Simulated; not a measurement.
**Photoemission of amorphous ZrO2**

How wide do site differences make the core lines of amorphous ZrO2?

Method: DFT, PBEsol, plane-wave PAW, default files, scalar-relativistic.

## (1) Starting point

The cell holds 42 atoms: 14 Zr and 28 O. Its edges and angles: a = 8.198 Å, b = 8.198 Å, c = 8.198 Å, α = 90.0°, β = 90.0°, γ = 90.0°. How the cell was made: glass; density 5.2 g/cm³; hottest run set to 3500 K; random start, relaxed, three short dynamics runs, relaxed.

## (2) Relaxation

Random starting positions are first pushed apart, with loose settings.

File input.yaml:

```yaml
crystal:
  lattice:
    - [8.1976756588, 0.0, 0.0]
    - [0.0, 8.1976756588, 0.0]
    - [0.0, 0.0, 8.1976756588]
  atoms:
    - { symbol: Zr, position: [0.5381643515, 0.3432708698, 0.3690672398] }
    - { symbol: Zr, position: [0.3744967656, 0.9874449902, 0.6327562726] }
    - { symbol: Zr, position: [0.9704891521, 0.2759831364, 0.8947901879] }
    - { symbol: Zr, position: [0.692619621, 0.799769674, 0.9736249402] }
    - { symbol: Zr, position: [0.9092304262, 0.7674444127, 0.5336816651] }
    - { symbol: Zr, position: [0.2297531101, 0.8711518039, 0.1743709351] }
    - { symbol: Zr, position: [0.4360742016, 0.3946094406, 0.8563992608] }
    - { symbol: Zr, position: [0.9933759887, 0.2775687892, 0.3896663754] }
    - { symbol: Zr, position: [0.3307718776, 0.2438641092, 0.8946333685] }
    - { symbol: Zr, position: [0.6830304645, 0.1875431185, 0.6679577511] }
    - { symbol: Zr, position: [0.1371303257, 0.8062631959, 0.1082777935] }
    - { symbol: Zr, position: [0.4806278306, 0.6736414925, 0.1294310277] }
    - { symbol: Zr, position: [0.818217984, 0.8096899981, 0.1897274883] }
    - { symbol: Zr, position: [0.2304282211, 0.0973234384, 0.2432015981] }
    - { symbol: O, position: [0.1376188068, 0.8275205192, 0.7025882366] }
    - { symbol: O, position: [0.2762028702, 0.614034081, 0.8958258955] }
    - { symbol: O, position: [0.1762065871, 0.5393733869, 0.3962844216] }
    - { symbol: O, position: [0.7166844435, 0.0832746097, 0.0719338137] }
    - { symbol: O, position: [0.1022022146, 0.6590862519, 0.8931224149] }
    - { symbol: O, position: [0.7178438714, 0.5706108357, 0.5864677269] }
    - { symbol: O, position: [0.1794997236, 0.4445639493, 0.9831290099] }
    - { symbol: O, position: [0.9755910698, 0.0562265324, 0.2520644627] }
    - { symbol: O, position: [0.5084117141, 0.0870610055, 0.1710535857] }
    - { symbol: O, position: [0.541178644, 0.7128645573, 0.6620054415] }
    - { symbol: O, position: [0.7550354804, 0.1361383712, 0.4177603618] }
    - { symbol: O, position: [0.9352549974, 0.9356228788, 0.9741933746] }
    - { symbol: O, position: [0.3130465235, 0.5947218244, 0.6425056398] }
    - { symbol: O, position: [0.9245756599, 0.5443168687, 0.7349928323] }
    - { symbol: O, position: [0.7977827996, 0.9509269029, 0.7640185618] }
    - { symbol: O, position: [0.0568564453, 0.0217702048, 0.6929512769] }
    - { symbol: O, position: [0.7979133529, 0.5889239048, 0.3307539461] }
    - { symbol: O, position: [0.6932988716, 0.4440252368, 0.9863489085] }
    - { symbol: O, position: [0.1676885685, 0.7503628082, 0.4291372644] }
    - { symbol: O, position: [0.1246233176, 0.2356877951, 0.6512031872] }
    - { symbol: O, position: [0.9869082541, 0.0222855315, 0.4196547122] }
    - { symbol: O, position: [0.4299119412, 0.6629339228, 0.425903065] }
    - { symbol: O, position: [0.276896902, 0.2891926065, 0.4736314085] }
    - { symbol: O, position: [0.6564240075, 0.2432864555, 0.9766304502] }
    - { symbol: O, position: [0.2868038467, 0.3797495288, 0.177666039] }
    - { symbol: O, position: [0.9798607363, 0.5991929998, 0.075005605] }
    - { symbol: O, position: [0.8285137646, 0.2033119466, 0.2058092824] }
    - { symbol: O, position: [0.7639231439, 0.5952142552, 0.7842184283] }
kpoints:
  mp_grid: { grid: [1, 1, 1] }
scf:
  occupations: { method: fermi_dirac, width: 0.1 }
  n_extra_bands: 27
hamiltonian:
  xc: pbesol
  pseudopotentials: { kind: paw }
output:
  forces: true
basis:
  ecutwfc: 320
relax:
  f_tol: 0.2
  max_steps: 25
```

Run with:

```bash
$ dft run input.yaml --threads 8 --pin off --max-ram 40960MiB --backend cuda --events-out ev --progress --plain --runs-dir out
```

Numbers of over 12 decimals in the logs are rounded to 6 here.

The program printed:

```text
Warning: basis.ecutwfc = 320 eV is below the records' recommended 420 eV, and the density's cutoff is lower with it unless basis.ecutrho_ratio is high enough to keep the records' density cutoff: compare with a run at a higher cutoff
The last accepted step is kept in <dir> (removed where the run ends without a failure and the disk answers)
scf.n_extra_bands = 27 over 168 filled bands (N_el = 336.0): the run solves 195 bands
Engine: dft, aarch64-unknown-linux-gnu
Pseudopotentials: kind: paw
Pseudopotential: Zr, paw, valence charge 12, recommended cutoff 420 eV (normal), Zr.paw
Pseudopotential: O, paw, valence charge 6, recommended cutoff 420 eV (normal), O.paw
Functional definition: PBEsol
  exchange = pbesol_x
  correlation = pbesol_c
[...]
Crystal: 42 atoms, lattice volume = 550.899 Å³
Basis set: ecut = 320 eV, 7123 PW (Γ), exchange–correlation on 96×96×96 points (8 copies of the dense FFT grid, shifted against one another)
Bands: 195, of which v1, the nominal top of the filled ones, is band 168 counted from 1 (167 counted from 0)
Symmetry: 1 space group operations
Space group: P1 (ITA 1), of the structure as read, at distance tolerance 8.2e-5 Å
k-points: 1
Non-local potential: Zr, projectors of the file, l = 0: 3, l = 1: 2, l = 2: 2, l = 3: 2
Non-local potential: O, projectors of the file, l = 0: 2, l = 1: 2, l = 2: 1
PAW form: soft (Blöchl's): semilocal exchange-correlation on the pseudo side does not see the compensation charge
PAW frozen core: Zr, regenerated for the run's functional, and the local potential with it (the file was generated under x = pbe(κ = 0.804, μ = 0.219515), c = pbe(β = 0.066725))
PAW frozen core: O, regenerated for the run's functional, and the local potential with it (the file was generated under x = pbe(κ = 0.804, μ = 0.219515), c = pbe(β = 0.066725))
PAW one-centre angular grid: Zr, 590 points (default); XC on 64 Gauss nodes
PAW one-centre angular grid: O, 110 points (default); XC on 64 Gauss nodes
Initial density: superposition of atomic densities (neutral atoms: chi_scale 0, normalization atom), corrected by the library's trained network
Initial wavefunctions: pseudopotential atomic-orbital guess
[...]
Functional: x = pbesol(κ = 0.804, μ = 0.123457), c = pbesol(β = 0.046)
SCF iter   1: F=—  HF=-85807.222801 eV  |F-HF|=—  |Δ(HF+E_count)|=         —  Δρ=1.87e0  dr2=4.73e4  ethr=1.77e-3  ⟨swp⟩=83.0  Hψ=7345  notcnv=0  defer=21
preconditioner: auto → LDOS  [metal: Δε(μ)=0.120 eV  Ē_g=13.497 eV  σ=0.100 eV  W_gap=0.29  n_scr=146 (ndim 8)  ℏωp=23.0 eV  f_vac=0.190  D(μ)=12.13/eV (n_scr^D=80)  β→1.0]
SCF iter   2: F=—  HF=-82065.450636 eV  |F-HF|=—  |Δ(HF+E_count)|=    3.74e3  Δρ=1.73e0  dr2=4.06e4  ethr=1.77e-3  ⟨swp⟩=32.0  Hψ=5598  notcnv=0  defer=16
[...]
relax step   1: F+E_penalty+E_count = -73240.84320097 eV  Δ(F+E_penalty+E_count) = +0.000e0 eV  max|allowed force component| = 4.699e2 eV/Å  Δτ_max = 0.0000 Å  (17 SCF iters, dr2 threshold 1.00e-4 eV, accepted)
[...]
relax step   2: F+E_penalty+E_count = -73375.38623197 eV  Δ(F+E_penalty+E_count) = -1.345e2 eV  max|allowed force component| = 1.011e2 eV/Å  Δτ_max = 0.1950 Å  (10 SCF iters, dr2 threshold 1.00e-4 eV, accepted)
[...]
relax step   7: F+E_penalty+E_count = -73476.17222594 eV  Δ(F+E_penalty+E_count) = -8.715e0 eV  max|allowed force component| = 4.625e0 eV/Å  Δτ_max = 0.1950 Å  (9 SCF iters, dr2 threshold 1.00e-4 eV, accepted)
[...]
relax step  17: F+E_penalty+E_count = -73520.08128512 eV  Δ(F+E_penalty+E_count) = -3.714e0 eV  max|allowed force component| = 3.662e0 eV/Å  Δτ_max = 0.1952 Å  (9 SCF iters, dr2 threshold 1.00e-4 eV, accepted)
[...]
relax step  25: F+E_penalty+E_count = -73534.40165977 eV  Δ(F+E_penalty+E_count) = -1.394e0 eV  max|allowed force component| = 1.662e0 eV/Å  Δτ_max = 0.1947 Å  (15 SCF iters, accepted)
Step failed. What follows is not a result of the run: it is the report of the last solve that finished, which converged after 15 SCF iterations.
Free energy (F): -73534.401660 eV
Harris-Foulkes:  -73534.401660 eV  (|F-HF|=6.27e-8)
Internal energy: -73534.111109 eV  (E = F + TS)
E sigma→0 (E₀):  -73534.256384 eV
Entropy (-TS):   -0.290551 eV (-6.918 meV/atom)
Fermi energy:    11.110399 eV
--- Per-component energies (eV) ---
  E_band       = -1877.505413
  E_kinetic    = 9672.736441
  E_local      = -21863.027230  (includes V_loc(G=0)·N_el)
  E_nonlocal   = 2405.505852
  E_hartree    = 7671.481986
  E_xc         = -4323.875853
  E_vxc        = -5331.070699  (∫ρ·V_xc dr)
  E_paw        = -44836.333359  (= ΣΔE_a)
  E_vpaw       = -2104.795207  (= ΣTr[D̂ρ^β])
  E_aug_tail   = 0.178836  (compensation charges beyond the density's cutoff)
  E_ewald      = -22264.085929
  E_core_change = 3.308148  (= ΣΔE_core)
  E_smearing   = -0.290551  (= −TS)
  E_closure    = -0.000000  (closes the sum)
  Σ components = -73534.401660   (vs F -73534.401660, Δ=0.00e0)
--- Forces (eV/Å), atoms counted from 1 ---
  atom   1  Zr    -0.24812206    -0.64185196    -0.20800387
  atom   2  Zr    -0.08442185     0.29082050    -0.08933274
  atom   3  Zr    -0.09884536     0.10940519    -0.23394290
  atom   4  Zr     0.16011936     1.58854157     0.90579424
  atom   5  Zr    -0.38065105    -0.61788031     0.34341230
  atom   6  Zr    -1.45311219     0.00568434     1.01063837
  atom   7  Zr    -0.71660351    -0.85199765    -0.21121044
  atom   8  Zr    -0.09125188    -0.00232600    -0.10691482
[...]
atom  39  O     -0.31234391    -0.15850358    -0.04326866
  atom  40  O     -0.02679810    -0.21923976     0.02828140
  atom  41  O      0.03221014    -0.11168797     0.11572243
  atom  42  O      1.20898808    -0.69617965    -1.12648690
  max |Σ_I F_I| component: 2.53e-4 eV/Å
End of that report.
this run last wrote the structure of step 25 to <dir>
Error: geometry relaxation did not converge after 25 steps: max|allowed force component| = 1.66e0 eV/Å (threshold 2.0e-1). Raise `relax.max_steps` over both its present limit and 25, loosen `relax.f_tol`, or start from a geometry closer to equilibrium. Where this run's directory can be resumed (`checkpoint.write`), a resume goes on for up to `relax.max_steps` more
```

Wall time 11 s (1 × NVIDIA GB200 with 8 threads of Arm Neoverse V2, shared host); peak memory 1 GiB.

No converged result was reached; the numbers in the log don't describe the system.

The program's message: “Error: geometry relaxation did not converge after 25 steps: max|allowed force component| = 1.66e0 eV/Å (threshold 2.0e-1). Raise `relax.max_steps` over both its present limit and 25, loosen `relax.f_t …”

(Part 1 of 7 ends here.)

[Logs are printed without paths, hosts, clocks, repeated set-up lines and the standing remarks that a program may print on its own settings, such as how far it seeks lower states.]

[Hosts, paths, dates, database ids (printed as entryN), source tags and the programs' standing remarks are cut or masked in the printed files.]

[Maps of the electrostatic potential energy from the program leave out the sawtooth potential of an applied field or a dipole correction, so their vacuum need not be flat; work functions include it.]
